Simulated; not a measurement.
## CaMg2SbAs (built on the sites of a database entry of CaMg2As2): vibrational entropy S against temperature, fitted and tested on a withheld row

System: CaMg2SbAs (built on the sites of a database entry of CaMg2As2), 1 Ca, 2 Mg, 1 Sb and 1 As in the cell, space group P3m1. Cell as run: a = 4.489, b = 4.489, c = 7.248 Å, angles 90.0, 90.0, 120.0°, 5 atoms. From the study “Lattice dynamics of CaMg2SbAs (built on the sites of a database entry of CaMg2As2)”.

Method: DFT PBEsol, scalar-relativistic, plane waves, PAW. Settings shared by all rows: cutoff 420 eV, 6×6×4 k-mesh, 3×3×2 q-mesh, fixed occupations. The program's warnings: phonon interpolation lacks quadrupole term. Without the field, the optical modes at Γ span 93 to 261 cm⁻¹. With the macroscopic field of the longitudinal modes the top of the zone-centre spectrum lies at 275 cm⁻¹, against 261 cm⁻¹ without it. Spin-orbit coupling is left out, which can matter for the heavy elements here. The starting cell was built on a prototype and not taken from a measurement, so the phase need not exist. These are harmonic frequencies at zero temperature: anharmonic shifts, linewidths and thermal expansion are left out.

Harmonic thermodynamic functions per atom, from the density of states. Interpolated from a 3×3×2 q mesh.

Results; the value marked ? is withheld:

```
temperature (K)  vibrational entropy S (J/mol-atom/K)
              0                                  0.00
             50                                  3.54
            100                                 11.48
            200                                 24.76
            300                                 33.97
            400                                     ?
            500                                 46.23
            600                                 50.69
            700                                 54.48
            800                                 57.78
            900                                 60.70
           1000                                 63.31
```

**Question.** Choose a law, fit it, and give the withheld vibrational entropy S (temperature = 400 K).

**Law.** At high temperature the harmonic entropy is S = 3R [ln(T/θ₀) + 1] + b/T², with kθ₀ the geometric mean of ħω, so S − 3R ln T is a straight line in 1/T² (3R = 24.943 J/(mol K), T in K). Only rows from 300 K up are used. In symbols, S − 3R ln T = c0 + c1 (10⁴/T²), with vibrational entropy S in J/mol-atom/K.

**Fit.** Least squares on 7 rows: the means are 0.0338953 for 10⁴/T² and -108.83 for S − 3R ln T; the sums about the means are Sxx = 0.00758787 and Sxy = 0.0519594. So c1 = Sxy/Sxx = 6.8477 and c0 = -108.83 − c1 × 0.0338953 = -109.062.

| temperature (K) | 10⁴/T² | S − 3R ln T | computed | fit | computed − fit |
| --- | --- | --- | --- | --- | --- |
| 300 | 0.11111 | -108.3017 | 33.97 | 33.971 | -0.001 |
| 500 | 0.04 | -108.7835 | 46.23 | 46.225 | 0.005 |
| 600 | 0.027778 | -108.8712 | 50.69 | 50.689 | 0.001 |
| 700 | 0.020408 | -108.9262 | 54.48 | 54.484 | -0.004 |
| 800 | 0.015625 | -108.9569 | 57.78 | 57.782 | -0.002 |
| 900 | 0.012346 | -108.9749 | 60.70 | 60.697 | 0.003 |
| 1000 | 0.01 | -108.9929 | 63.31 | 63.309 | 0.001 |

The intercept is 3R (1 − ln θ₀), so θ₀ = exp(1 − c0/3R) = 215 K, or 150 cm⁻¹.

**Prediction.** At temperature = 400 K, 10⁴/T² = 0.0625, the fit gives S − 3R ln T = -108.6340, so the law predicts 40.813 J/mol-atom/K. The computed value is 40.82 J/mol-atom/K, within one unit of its last digit of the prediction. The row lies between fitted rows, so this is an interpolation.

Run time: 3.4 min on 8 threads of Intel Xeon Platinum 8581C at 2.30GHz (Emerald Rapids), shared host (DFPT phonons, PBEsol, CaMg2SbAs, 5 atoms, k-mesh 6×6×4, cutoff 420 eV, q-mesh 3×3×2).

[Logs are printed without paths, hosts, clocks, repeated set-up lines and the standing remarks that a program may print on its own settings, such as how far it seeks lower states.]

[Hosts, paths, dates, database ids (printed as entryN), source tags and the programs' standing remarks are cut or masked in the printed files.]
